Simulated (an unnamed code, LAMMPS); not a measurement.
# Relaxing amorphous ZrO2 (84 atoms), part 4 of 4

How does amorphous ZrO2 (84 atoms) relax, and what do bonds, charges and levels look like afterwards?

unnamed code; Kohn-Sham DFT, PBE, PAW (set soft_2), plane waves.

The cell: 28 Zr and 56 O. The quench rate of 50 K/ps is orders of magnitude faster than experiment. The starting topology of bonds comes from the classical model. Only the Γ point is sampled in the main run, in a cell whose shortest periodic width is 10 Å.

So far. Step 4 (Cell and atoms relaxed): The relaxation changed the energy by -26.1 meV/atom, and atoms moved by 0.21 Å r.m.s., 0.54 Å at most. Step 7 (K-mesh 2×2×2): Forces differ from those of the single point at the relaxed geometry by 22 meV/Å r.m.s.; the energy by -0.31 meV/atom, the pressure by +0.023 GPa and the gap by -0.043 eV. It took 3.9 min and 9 cycles; the reference's time can't be set against it, since the two runs asked for unlike analyses.

## Step 8: Functional HSE06

HSE06 mixes in a quarter of exact exchange at short range, which counters self-interaction, at a higher cost.

This step: Kohn-Sham DFT, HSE06, PAW (set soft_2), plane waves (unnamed code).

Contents of input.yaml:

```yaml
crystal:
  lattice:
    - [10.50175, -0.09922, 0.02192]
    - [-0.09922, 10.17516, 0.01634]
    - [0.02192, 0.01634, 10.16233]
  atoms:
    [... the 84 atom lines of step 6 ...]
kpoints:
  mp_grid: { grid: [1, 1, 1] }
hamiltonian:
  xc: hse06
scf:
  occupations: { method: fermi_dirac, width: 0.025 }
output:
  forces: true
  stress: true
  populations: true
  dos:
    method: { smearing: { sigma: 0.08 } }
    de: 0.05
    projected: { site_lists: { O: [O], Zr: [Zr] } }
  eigenvalues: true
```

The run is started by

```sh
dft run input.yaml --threads 4 --pin off --max-ram 8192MiB --backend cpu --events-out ev --progress --plain --runs-dir out
```

Numbers of over 12 decimals in the logs are rounded to 6 here.

Output:

```text
Warning: output.stress: scf.convergence.dr2_threshold = 1e-7 eV (the SCF's general default) is looser than the 1.6e-9 eV advised for a printed stress (1e-10 eV for each atom of the cell: 84, of which 16 are counted). What an SCF threshold leaves in a stress goes as its square root, and in the free energy as the threshold itself, and one threshold admits the most on a small cell: [...]
Warning: output.stress: scf.exx.energy_threshold = 1e-6 eV is looser than the 1.6e-7 eV advised for a stress under a hybrid functional (1e-8 eV for each atom of the cell: 84, of which 16 are counted). Every SCF of the exchange loop can meet its threshold on dr2 while the loop round them stops early: [...]
exact exchange: scf.exx.singularity resolves to wigner_seitz, which cuts the screened interaction at the faces of the exchange supercell's Wigner-Seitz cell, so that each pair interacts once, at the shortest of its separations (the periodic images that this leaves out come, [...]
[...]
Crystal: 84 atoms, lattice volume = 1085.808 Å³
Basis set: ecut = 420 eV, 21175 PW (Γ), exchange–correlation on 144×144×144 points (8 copies of the dense FFT grid, shifted against one another)
Bands: 420, of which v1, the nominal top of the filled ones, is band 336 counted from 1 (335 counted from 0)
Symmetry: 1 space group operations
[...]
k-points: 1
[...]
SCF iter   1: F=—  HF=-149058.193515 eV  |F-HF|=—  |Δ(HF+E_count)|=         —  Δρ=4.19e-3  dr2=1.36e-1  ethr=1.77e-3  ⟨swp⟩=6.0  Hψ=1865  notcnv=0
[...]
SCF iter   5: F=-149058.207619 eV  HF=-149058.207467 eV  |F-HF|=1.53e-4  |Δ(HF+E_count)|=   1.23e-4  Δρ=2.12e-4  dr2=1.94e-4  ethr=2.84e-8  ⟨swp⟩=4.0  Hψ=1793  notcnv=0  defer=1
SCF 1 stopped early in 5 iterations: F = -149058.207619 eV  dr2 = 1.94e-4
[...]
Exchange kernel: α = 0.2500, screened, ω = 0.2079 Å⁻¹, Wigner–Seitz truncation, v(0) = 918.7070 eV·Å³, q-mesh 1×1×1, nearest image of the exchange supercell L = 10.16 Å, pair-density grid 54×54×50, without the augmentation charges, whose exchange is taken in its separable form (sized by the pseudopotential files, [...]
Frozen-core exchange: fock
SCF iter   1: F=—  HF=-149116.932339 eV  |F-HF|=—  |Δ(HF+E_count)|=         —  Δρ=1.39e-2  dr2=3.50e0  ethr=2.89e-7  ⟨swp⟩=8.0  Hψ=2406  notcnv=0
[...]
SCF iter   7: F=—  HF=-149116.194499 eV  |F-HF|=—  |Δ(HF+E_count)|=   5.55e-3  Δρ=2.67e-4  dr2=7.25e-4  ethr=7.24e-8  ⟨swp⟩=4.0  Hψ=1301  notcnv=0
SCF iter   8: F=-149116.194266 eV  HF=-149116.194313 eV  |F-HF|=4.72e-5  |Δ(HF+E_count)|=   1.85e-4  Δρ=6.32e-5  dr2=6.13e-5  ethr=7.24e-8  ⟨swp⟩=3.0  Hψ=935  notcnv=0
SCF 2 stopped early in 8 iterations: F = -149116.194266 eV  dr2 = 6.13e-5
  Residual-converged pass: ⟨swp⟩=4.0  Hψ=1285  notcnv=0  max |occ|·‖R‖ = 4.8e-6 eV (tolerance 6.7e-6 eV)  dr2=6.02e-5  dr2_onsite=2.44e-6  max |Δocc| = 0.0e0
[...]
hybrid outer 1: dexx = +4.634e-1 eV, tail = 3.80e-4 eV
[...]
Frozen-core exchange: fock
SCF iter   1: F=—  HF=-149116.191205 eV  |F-HF|=—  |Δ(HF+E_count)|=         —  Δρ=5.59e-5  dr2=2.03e-5  ethr=2.83e-7  ⟨swp⟩=9.0  Hψ=1197  notcnv=0
[...]
SCF iter   6: F=—  HF=-149116.191211 eV  |F-HF|=—  |Δ(HF+E_count)|=   1.89e-7  Δρ=1.44e-6  dr2=1.46e-8  ethr=4.07e-12 (applied; sched 1.80e-12)  ⟨swp⟩=8.0  Hψ=1365  notcnv=0
SCF iter   7: F=-149116.191211 eV  HF=-149116.191211 eV  |F-HF|=4.37e-10  |Δ(HF+E_count)|=   3.23e-9  Δρ=3.39e-7  dr2=2.07e-9  ethr=4.04e-12 (applied; sched 1.80e-12)  ⟨swp⟩=3.0  Hψ=760  notcnv=0
SCF 3 converged in 7 iterations: F = -149116.191211 eV  dr2 = 2.07e-9
[...]
hybrid outer 2: dexx = +1.037e-5 eV, tail = 4.51e-8 eV, Δε = 2.76e-3 eV (about 3.21e-5 eV left of the loop's levels), ΔF = 4.55e-3 eV/Å (tail 2.50e-4)
hybrid SCF converged: 2 outer / 15 inner (+5 warm-up), last move |dexx| = 1.04e-5 eV, tail = 4.51e-8 eV
Stability not checked: this state was not tested for a lower state beside it, because the functional holds exact exchange (a hybrid, or Hartree-Fock), whose exchange loop this test does not read (fock_operator; see scf.lower_state_search)
Free energy (F): -149116.191212 eV
Frozen-core exchange: fock
[...]
Internal energy: -149116.191212 eV  (E = F + TS)
E sigma→0 (E₀):  -149116.191212 eV
Fermi energy:    10.667487 eV
[...]
Σ components = -149116.191212   (vs F -149116.191212, Δ=-2.91e-11)
--- Forces (eV/Å), atoms counted from 1 ---
  atom   1  Zr     0.02927020     0.04623825     0.08079877
  atom   2  Zr     0.09068796     0.02926642     0.05661247
  atom   3  Zr    -0.01531469    -0.11080337     0.00390654
  atom   4  Zr     0.02193379    -0.16944432     0.10623764
[...]
atom  84  O     -0.08931208    -0.13243143    -0.07102636
  max |Σ_I F_I| component: 9.59e-5 eV/Å
--- Stress (GPa, compression-positive) ---
       -5.356686       0.001792       0.016582
        0.001792      -5.512141      -0.086172
        0.016582      -0.086173      -5.418446
  P = ⅓ Tr σ = -5.4291 GPa (-54.291 kbar)
--- Band table (eV) ---
[...]
--- Löwdin populations: 84 sites ---
  site symbol       q [e]
     0     Zr     10.3561
     1     Zr     10.4066
     2     Zr     10.3937
[...]
83      O      6.7716
  spilling = 0.004944 (of n_electrons = 672.000000)
```

Run time: 7.2 min. Hardware: 4 threads of Arm Neoverse V1, shared host; peak memory 4 GiB.

The program notes that the exchange threshold is loose for the stress and the SCF threshold is loose for the stress.

Geometry and reference: those of the single point at the relaxed geometry.

Forces differ from those of the single point at the relaxed geometry by 101 meV/Å r.m.s.; the pressure by -5.4 GPa and the gap by +1.5 eV. It took 7.2 min and 20 cycles; the reference's time can't be set against it, since the two runs asked for unlike analyses.

Read from the output:

```
free energy                                      : -149116.1912 eV
free energy per atom                             : -1775.1928 eV/atom
SCF cycles                                       : 20
pressure                                         : -5.429 GPa
r.m.s. force component                           : 0.1008 eV/Å
longest force                                    : 0.3389 eV/Å
Fermi energy                                     : 10.67 eV
gap (highest filled to lowest empty level) : 4.939 eV
spilling of the projection                       : 0.004944
```

Length of the force by element and coordination:

```csv
element,coordination,atoms,mean length of the force (eV/Å),spread,least,most
O,all,56,0.169,0.0678,0.0186,0.339
O,2,2,0.244,0.0593,0.185,0.304
O,3,43,0.178,0.0639,0.0186,0.339
O,4,11,0.12,0.0548,0.0395,0.214
Zr,all,28,0.146,0.0606,0.04,0.336
Zr,5,2,0.195,0.048,0.147,0.243
Zr,6,16,0.132,0.0483,0.04,0.237
Zr,7,9,0.158,0.0746,0.0722,0.336
Zr,8,1,0.182,0,0.182,0.182
```

Löwdin charges by element and coordination (they lack the spilled electrons, 0.040 e an atom on average):

```
element  coordination  atoms  mean charge (e)  spread   least    most
      O           all     56           -0.743  0.0272  -0.798  -0.668
      O             2      2           -0.719  0.0157  -0.735  -0.703
      O             3     43           -0.741  0.0262  -0.792  -0.668
      O             4     11           -0.753  0.0287  -0.798  -0.708
     Zr           all     28             1.60  0.0358    1.54    1.68
     Zr             5      2             1.63  0.0112    1.62    1.64
     Zr             6     16             1.60   0.035    1.54    1.67
     Zr             7      9             1.60  0.0388    1.54    1.68
     Zr             8      1             1.58       0    1.58    1.58
```

States in the cell by windows of 1 eV, zero at the Fermi level; the larger projections on atomic orbitals stand beside the total:

| from (eV) | to (eV) | total | O p | Zr d |
| --- | --- | --- | --- | --- |
| -10 | -8 | 0.0 | 0.0 | 0.0 |
| -8 | -7 | 38.4 | 26.8 | 9.6 |
| -7 | -6 | 68.2 | 49.8 | 15.3 |
| -6 | -5 | 68.9 | 55.0 | 10.6 |
| -5 | -4 | 74.9 | 64.9 | 6.9 |
| -4 | -3 | 68.9 | 63.4 | 3.6 |
| -3 | -2 | 16.7 | 15.7 | 0.7 |
| -2 | 2 | 0.0 | 0.0 | 0.0 |
| 2 | 3 | 20.6 | 1.8 | 17.5 |
| 3 | 4 | 60.9 | 6.3 | 50.8 |
| 4 | 5 | 61.4 | 8.2 | 48.2 |

Between -26 and -10 eV lie 112 more states.

The stored curve holds about 448 of the 672 electrons; the rest, give or take the few that broadening carries across the Fermi level, lie in deeper levels below its range.

The levels nearest the highest filled one (over half full), pooled over k-points and spins:

| level less the highest filled one (eV) | occupation |
| --- | --- |
| -0.451 | 2 |
| -0.39 | 2 |
| -0.202 | 2 |
| -0.190 | 2 |
| -0.0521 | 2 |
| 0 | 2 |
| 4.94 | 0 |
| 5.02 | 0 |
| 5.07 | 0 |
| 5.15 | 0 |
| 5.17 | 0 |
| 5.24 | 0 |

## Step 9: Functional r2SCAN (500 eV)

The meta-GGA r2SCAN uses the kinetic energy density as well as the density and its gradient. Besides, the cutoff goes from 420 to 500 eV.

This step: Kohn-Sham DFT, r2SCAN, PAW (set soft_2), plane waves (unnamed code).

Edit input.yaml of step 8 so:

```diff
@@ -10,3 +10,3 @@
 hamiltonian:
-  xc: hse06
+  xc: r2scan
 scf:
```

Output:

```text
[...]
Crystal: 84 atoms, lattice volume = 1085.808 Å³
Basis set: ecut = 500 eV, 27617 PW (Γ), exchange–correlation on 320×300×300 points (64 copies of the dense FFT grid, shifted against one another)
Bands: 420, of which v1, the nominal top of the filled ones, is band 336 counted from 1 (335 counted from 0)
Symmetry: 1 space group operations
[...]
k-points: 1
[...]
SCF iter   1: F=—  HF=-149452.192786 eV  |F-HF|=—  |Δ(HF+E_count)|=         —  Δρ=1.49e-2  dr2=3.08e0  dr2_τ=4.99e0  ethr=1.77e-3  ⟨swp⟩=6.0  Hψ=1388  notcnv=0  defer=47
[...]
SCF iter   9: F=—  HF=-149453.307803 eV  |F-HF|=—  |Δ(HF+E_count)|=   1.18e-7  Δρ=4.07e-6  dr2=1.75e-7  dr2_τ=1.74e-8  ethr=2.76e-10  ⟨swp⟩=2.0  Hψ=569  notcnv=0  defer=75
SCF iter  10: F=-149453.307803 eV  HF=-149453.307803 eV  |F-HF|=4.26e-8  |Δ(HF+E_count)|=   8.21e-9  Δρ=2.49e-6  dr2=5.93e-8  dr2_τ=8.00e-9  ethr=1.49e-11  ⟨swp⟩=12.0  Hψ=1807  notcnv=0
SCF 1 converged in 10 iterations: F = -149453.307803 eV  dr2 = 5.93e-8
[...]
SCF converged after 10 iterations
Free energy (F): -149453.307803 eV
[...]
Internal energy: -149453.307803 eV  (E = F + TS)
E sigma→0 (E₀):  -149453.307803 eV
Fermi energy:    10.836563 eV
[...]
Σ components = -149453.307803   (vs F -149453.307803, Δ=0.00e0)
--- Forces (eV/Å), atoms counted from 1 ---
  atom   1  Zr     0.03162314    -0.00168458     0.03992278
  atom   2  Zr     0.02307067    -0.00233500     0.01865951
  atom   3  Zr    -0.02645559    -0.02145587    -0.00582254
  atom   4  Zr    -0.00126339    -0.02366462     0.02726448
[...]
atom  84  O     -0.01182831    -0.05742127    -0.00025121
  max |Σ_I F_I| component: 6.88e-5 eV/Å
--- Stress (GPa, compression-positive) ---
       -3.281243       0.005223       0.033437
        0.005222      -3.324204       0.023964
        0.033438       0.023964      -3.282359
  P = ⅓ Tr σ = -3.2959 GPa (-32.959 kbar)
--- Band table (eV) ---
[...]
--- Löwdin populations: 84 sites ---
  site symbol       q [e]
     0     Zr     10.4215
     1     Zr     10.4663
     2     Zr     10.4563
[...]
83      O      6.7437
  spilling = 0.004500 (of n_electrons = 672.000000)
```

It took 53 s on 4 threads; peak memory 3 GiB; 3.5 min of CPU time.

Geometry and reference: those of the single point at the relaxed geometry.

Forces differ from those of the single point at the relaxed geometry by 35 meV/Å r.m.s.; the pressure by -3.3 GPa and the gap by +0.46 eV. It took 53 s and 10 cycles; the reference's time can't be set against it, since the two runs asked for unlike analyses.

## Step 10: Functional PBEsol

PBEsol restores the gradient expansion of exchange for slowly varying densities and usually gives shorter bonds in solids than PBE.

This step: Kohn-Sham DFT, PBEsol, PAW (set soft_2), plane waves (unnamed code).

Edit input.yaml of step 9 so:

```diff
@@ -10,3 +10,3 @@
 hamiltonian:
-  xc: r2scan
+  xc: pbesol
 scf:
```

Output:

```text
[...]
Crystal: 84 atoms, lattice volume = 1085.808 Å³
Basis set: ecut = 420 eV, 21175 PW (Γ), exchange–correlation on 144×144×144 points (8 copies of the dense FFT grid, shifted against one another)
Bands: 420, of which v1, the nominal top of the filled ones, is band 336 counted from 1 (335 counted from 0)
Symmetry: 1 space group operations
[...]
k-points: 1
[...]
SCF iter   1: F=—  HF=-147145.145404 eV  |F-HF|=—  |Δ(HF+E_count)|=         —  Δρ=1.66e-2  dr2=2.51e0  ethr=1.77e-3  ⟨swp⟩=5.0  Hψ=1537  notcnv=0  defer=43
[...]
SCF iter   9: F=—  HF=-147144.577840 eV  |F-HF|=—  |Δ(HF+E_count)|=   1.56e-6  Δρ=4.76e-6  dr2=2.84e-7  ethr=2.15e-10  ⟨swp⟩=2.0  Hψ=520  notcnv=0  defer=75
SCF iter  10: F=-147144.577840 eV  HF=-147144.577840 eV  |F-HF|=3.48e-8  |Δ(HF+E_count)|=   1.15e-7  Δρ=3.07e-6  dr2=9.86e-8  ethr=1.49e-11  ⟨swp⟩=12.0  Hψ=1863  notcnv=0
SCF 1 converged in 10 iterations: F = -147144.577840 eV  dr2 = 9.86e-8
[...]
SCF converged after 10 iterations
Free energy (F): -147144.577840 eV
[...]
Internal energy: -147144.577840 eV  (E = F + TS)
E sigma→0 (E₀):  -147144.577840 eV
Fermi energy:    10.753252 eV
[...]
Σ components = -147144.577840   (vs F -147144.577840, Δ=0.00e0)
--- Forces (eV/Å), atoms counted from 1 ---
  atom   1  Zr    -0.00146287    -0.00016255     0.07002553
  atom   2  Zr     0.02436168     0.03147602     0.05805545
  atom   3  Zr     0.04230574    -0.07452263     0.02448602
  atom   4  Zr     0.01931809    -0.09354907     0.04409449
[...]
atom  84  O     -0.01261203    -0.11396995    -0.04470142
  max |Σ_I F_I| component: 8.50e-5 eV/Å
--- Stress (GPa, compression-positive) ---
       -5.684045      -0.041817      -0.023535
       -0.041817      -5.767465      -0.106230
       -0.023535      -0.106231      -5.746902
  P = ⅓ Tr σ = -5.7328 GPa (-57.328 kbar)
--- Band table (eV) ---
[...]
--- Löwdin populations: 84 sites ---
  site symbol       q [e]
     0     Zr     10.5472
     1     Zr     10.5935
     2     Zr     10.5807
[...]
83      O      6.6820
  spilling = 0.004494 (of n_electrons = 672.000000)
```

The job ended after 25 s (4 threads; peak memory 1.5 GiB; 95 s of CPU time).

Geometry and reference: those of the single point at the relaxed geometry.

Forces differ from those of the single point at the relaxed geometry by 56 meV/Å r.m.s.; the pressure by -5.7 GPa and the gap by -0.057 eV.

## Step 11: The ladder side by side

Each row is set against the single point at the relaxed geometry (Kohn-Sham DFT, PBE, PAW (set soft_2), plane waves; r.m.s. force component 0.00381 eV/Å). Energies are set beside the reference only for runs with its functional, potentials and electron count. Times are for 4 threads of Arm Neoverse V1, shared host. The reference's time includes grids, which some other runs skip.

```
                       run  Δ force, r.m.s. (meV/Å)  Δ energy (meV/atom)  Δ pressure (GPa)  Δ gap (eV)  cycles     time  host memory (GiB)
                 reference                        -                    -                 -           -       9     25 s                1.5
              k-mesh 2×2×2                     22.2               -0.315            0.0232     -0.0428       9  3.9 min                5.9
          functional HSE06                      101                    -             -5.40        1.53      20  7.2 min                4.0
functional r2SCAN (500 eV)                     35.2                    -             -3.27       0.458      10     53 s                3.0
         functional PBEsol                     56.5                    -             -5.71     -0.0573      10     25 s                1.5
```

## Step 12: Summary of results

| Item | Value |
| --- | --- |
| energy change in the relaxation | -26.12 meV/atom |
| r.m.s. displacement | 0.208 Å |
| largest displacement | 0.544 Å |
| free energy per atom | -1774.5022 eV/atom |
| pressure | -0.02607 GPa |
| r.m.s. force component | 0.00381 eV/Å |
| gap (highest filled to lowest empty level) | 3.408 eV |
| wall time of the 7 DFT runs | 17 min |

What this shows: Relaxation lowers the energy by 26.1 meV/atom and moves atoms by 0.21 Å r.m.s.; the r.m.s. force component goes from 0.36 to 0.0038 eV/Å. Displacements are taken in the final cell, so they leave out its strain. By the final cutoffs 2 of 172 bonded pairs parted and 7 joined. The cell shrank by 1.4 % in volume. From the first step to the last the energy fell by 2.194 eV, across changes of basis, and the largest move was 0.54 Å (O56). The O-Zr bonds go from 2.155 Å (spread 0.109) to 2.159 Å (spread 0.130), and their number from 172 to 177. By these cutoffs 77 % of O atoms have 3 and 57 % of Zr atoms have 6 bonded neighbours. The highest filled and lowest empty levels differ by 3.41 eV (at Γ alone); a semilocal functional tends to put such gaps too low. In a disordered cell it changes from sample to sample, and tail or defect levels can set it.

Among the changes of functional, dispersion, potentials or spin set against this reference, functional HSE06 moves the forces most, by 101 meV/Å r.m.s. The gap changes by +1.53 eV with HSE06.

What to keep in mind: The starting topology of bonds comes from the classical model; in DFT 2 of its 172 bonded pairs passed out of the cutoffs and 7 came within them.

[Logs are printed without paths, hosts, clocks, repeated set-up lines and the standing remarks that a program may print on its own settings, such as how far it seeks lower states.]

[Hosts, paths, dates, database ids (printed as entryN), source tags and the programs' standing remarks are cut or masked in the printed files.]
